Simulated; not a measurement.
# The stack of blue phosphorene under 2H-WSSe, shifted by two thirds of the diagonal under a gate, part 2 of 2

Aim: charge, voltage and capacitance of the stack of blue phosphorene under 2H-WSSe, shifted by two thirds of the diagonal in a field-effect set-up.

Plane-wave DFT, PBEsol-D3(BJ), built-in PAW.

So far. Step 9 (Gated layer, added electrons 2×10¹³ per cm²): Against the uncharged case this takes +1.91 V.

### 10. Gated layer, added electrons 6×10¹³ per cm²

Input file input.yaml:

```yaml
crystal:
  lattice:
    - [3.1963523396, 0.0, 0.0]
    - [-1.5981761698, 2.7681223256, 0.0]
    - [0.0, 0.0, 45.5065712504]
  atoms:
    - { symbol: P, position: [0.6666666667, 0.3333333333, 0.4175221178] }
    - { symbol: P, position: [0.3333333333, 0.6666666667, 0.4450128327] }
    - { symbol: Se, position: [0.0, 0.0, 0.5112734596] }
    - { symbol: W, position: [0.6666666667, 0.3333333333, 0.5487440062] }
    - { symbol: S, position: [0.0, 0.0, 0.5824778822] }
  periodic: [true, true, false]
  symmetry: { detect: true }
total_charge: -0.053087
kpoints:
  mp_grid: { grid: [90, 90, 1] }
  band_path:
    path: [[0, 0, 0], [0.5, 0, 0], [0.33333333, 0.33333333, 0], [0, 0, 0]]
    npoints: 16
hamiltonian:
  xc: pbesol
  dispersion: d3bj
scf:
  occupations: { method: fermi_dirac, width: 0.02585 }
  convergence: { dr2_threshold: 1.0e-10 }
output:
  forces: true
  eigenvalues: true
  dos: { projected: true, e_range: [-3, 3], de: 0.01 }
  write_potential: true
  write_density: true
  volumetric_format: npy
  elf: true
external_charges:
  - { charge: 0, barrier: 10, axis: 3, height: 29.507, sigma: 0.25 }
  - { charge: 0.053087, axis: 3, height: 31.007, sigma: 0.42 }
```

Launch:

```sh
> dft run input.yaml --threads 4 --pin off --max-ram 12288MiB --backend cpu --events-out ev --progress --plain --runs-dir out
```

Elapsed: 6.6 min, on 4 threads of Arm Neoverse V2, shared host; peak memory 5.3 GiB.

The density of states has structure finer than the step of the table below, so its rows give means over 0.2 eV, whole bins alone (the curve runs from -3 to 1.98 eV). Peaks (eV: height): -2.11: 6.48, 0.95: 5.96, 1.08: 6.17, 1.29: 8.84, 1.56: 7.23, 1.75: 9.03, 1.80: 8.64.

Table of density of states by energy, zero at the Fermi level; means over each step:

```
energy (eV)  density of states (states/eV a cell)
       -2.8                                  2.25
       -2.6                                  2.16
       -2.4                                  3.27
       -2.2                                  3.90
       -2.0                                  3.84
       -1.8                                  2.84
       -1.6                                  1.19
       -1.4                                 0.672
       -1.2                                     0
       -1.0                                     0
       -0.8                                     0
       -0.6                                     0
       -0.4                                     0
       -0.2                                     0
        0.0                                 0.811
        0.2                                  1.43
        0.4                                  3.06
        0.6                                  3.15
        0.8                                  2.72
        1.0                                  4.18
        1.2                                  6.05
        1.4                                  4.50
        1.6                                  4.52
        1.8                                  6.52
```

Against the uncharged case this takes +4.82 V.

### 11. The series together

This step: plane-wave DFT, PBEsol-D3(BJ), built-in PAW; charging by gates.

The potential behind each gate is read from every run and counted from the uncharged case.

Voltage on the gate against the layer's Fermi level, from the uncharged case. The gate voltage by added electrons:

| added electrons (10¹³ per cm²) | gate voltage (V) |
| --- | --- |
| -11.00 | -7.61 |
| -7.00 | -4.98 |
| -4.00 | -3.01 |
| -2.00 | -1.71 |
| -1.00 | -1.05 |
| 0.00 | 0 |
| 2.00 | 1.91 |
| 6.00 | 4.82 |

Charge step over voltage step between neighbouring densities. Table of total capacitance by added electrons:

```
added electrons (10¹³ per cm²)  total capacitance (µF/cm²)
                         -9.00                        2.43
                         -5.50                        2.45
                         -3.00                        2.45
                         -1.50                        2.43
                         -0.50                        1.53
                          1.00                        1.68
                          4.00                        2.20
```

Work function of the face away from the gate. The work function of the far face by added electrons:

```csv
added electrons (1e13 /cm²),work function of the far face (eV)
-11.00,5.10
-7.00,5.09
-4.00,5.10
-2.00,5.11
-1.00,5.11
0.00,4.72
2.00,4.30
6.00,4.29
```

By hand: 10¹³ electrons per cm² are 0.001 e/Å², which by Gauss's law end a field of 0.181 V/Å. At 11×10¹³ holes per cm² the field towards a gate is 1.990 V/Å, which over the 4.5 Å from the outer atoms would drop 8.96 V; the run needs 7.61 V.

### 12. A changed input

This step: plane-wave DFT, PBEsol-D3(BJ), built-in PAW.

A run with a changed input: it repeats the earlier run at -1 × 10¹³ added electrons per cm² with scf.n_extra_bands to 4, scf.occupations.method from fermi_dirac to methfessel_paxton, scf.occupations.width from 0.02585 to 0.2 and kpoints.mp_grid.grid from [90, 90, 1] to [72, 72, 1].

input.yaml, the sections that differ from step 10:

```yaml
total_charge: 0.008848
kpoints:
  mp_grid: { grid: [72, 72, 1] }
scf:
  occupations: { method: methfessel_paxton, width: 0.2 }
  convergence: { dr2_threshold: 1.0e-10 }
  n_extra_bands: 4
output:
  forces: true
  eigenvalues: true
  write_potential: true
  write_density: true
  volumetric_format: npy
external_charges:
  - { charge: 0, barrier: 10, axis: 3, height: 29.507, sigma: 0.25 }
  - { charge: -0.008848, axis: 3, height: 31.007, sigma: 0.42 }
# crystal, hamiltonian: as in step 10
```

Run time: 3.4 min. Hardware: 4 threads; peak memory 3.5 GiB; 13 min of CPU time.

| quantity | this run | earlier run | difference |
| --- | --- | --- | --- |
| potential beyond the upper barrier and gate, less the barrier, from the Fermi level (eV) | 6.280 | 6.301 | -0.020 |

It moves by -0.0205 eV.

The change shows in the results, which are not taken further.

### 13. The same run with other settings

An input spoilt on purpose, to show how the run answers: it repeats the earlier run at -1 × 10¹³ added electrons per cm² with basis.ecutwfc to 80 eV, and scf.max_iter set to 60.

input.yaml: that of step 12 with these lines changed.

```diff
@@ -15,3 +15,3 @@
 kpoints:
-  mp_grid: { grid: [72, 72, 1] }
+  mp_grid: { grid: [90, 90, 1] }
 hamiltonian:
@@ -20,5 +20,5 @@
 scf:
-  occupations: { method: methfessel_paxton, width: 0.2 }
+  occupations: { method: fermi_dirac, width: 0.02585 }
   convergence: { dr2_threshold: 1.0e-10 }
-  n_extra_bands: 4
+  max_iter: 60
 output:
@@ -32 +32,3 @@
   - { charge: -0.008848, axis: 3, height: 31.007, sigma: 0.42 }
+basis:
+  ecutwfc: "80 eV"
```

Wall time 60 s (4 threads); peak memory 0.84 GiB; 4 min of CPU time.

```
                                                                                quantity  this run  earlier run  difference
potential beyond the upper barrier and gate, less the barrier, from the Fermi level (eV)     11.46        6.301         5.2
```

It moves by +5.16 eV.

The fault (a cutoff far too low) shows in the results, which are not taken further.

### 14. What came out

| Quantity | Value |
| --- | --- |
| gap with uncharged gates | 0.860 eV |
| gate voltage at 11×10¹³ holes per cm² | -7.61 V |
| gate voltage at 6×10¹³ electrons per cm² | +4.82 V |
| total capacitance near 9×10¹³ holes per cm² | 2.43 µF/cm² |

**Reading.** Putting 11×10¹³ holes per cm² on the layer takes -7.61 V on the gate; how far the Fermi level moves against the bands is taken for single layers without spin and with an even electron count alone. Between the first holes and the first electrons the voltage runs over 2.95 V: the drop across the plates for that charge, plus the way of the Fermi level through the region of the 0.86 eV gap. The zero of the voltage lies where the smearing puts the uncharged Fermi level. Plates 4.5 Å apart would give 1.97 µF/cm² in vacuum; the computed total runs from 1.5 to 2.45 µF/cm². A value over that of the plates means that the screening charge has its centre outside the outer atoms; a low density of states works the other way. Few carriers sample few k-points, so the slopes at the lowest densities depend on the mesh and on the temperature. The gates are charged sheets behind model barriers, not atoms. Spin-orbit coupling is left out, which matters for the bands of elements this heavy. With this functional, D3(BJ) tends to leave the relaxed cell short of measured lattice constants, by some per cent.

[Logs are printed without paths, hosts, clocks, repeated set-up lines and the standing remarks that a program may print on its own settings, such as how far it seeks lower states.]

[Hosts, paths, dates, database ids (printed as entryN), source tags and the programs' standing remarks are cut or masked in the printed files.]

[Maps of the electrostatic potential energy from the program leave out the sawtooth potential of an applied field or a dipole correction, so their vacuum need not be flat; planar profiles and work functions include it.]

[The density of states shown here was stored with 400 of the rows of the run's finer table, so its peaks can read low, often by over a quarter, or be missed, and its means over a window can be off by a tenth or more.]
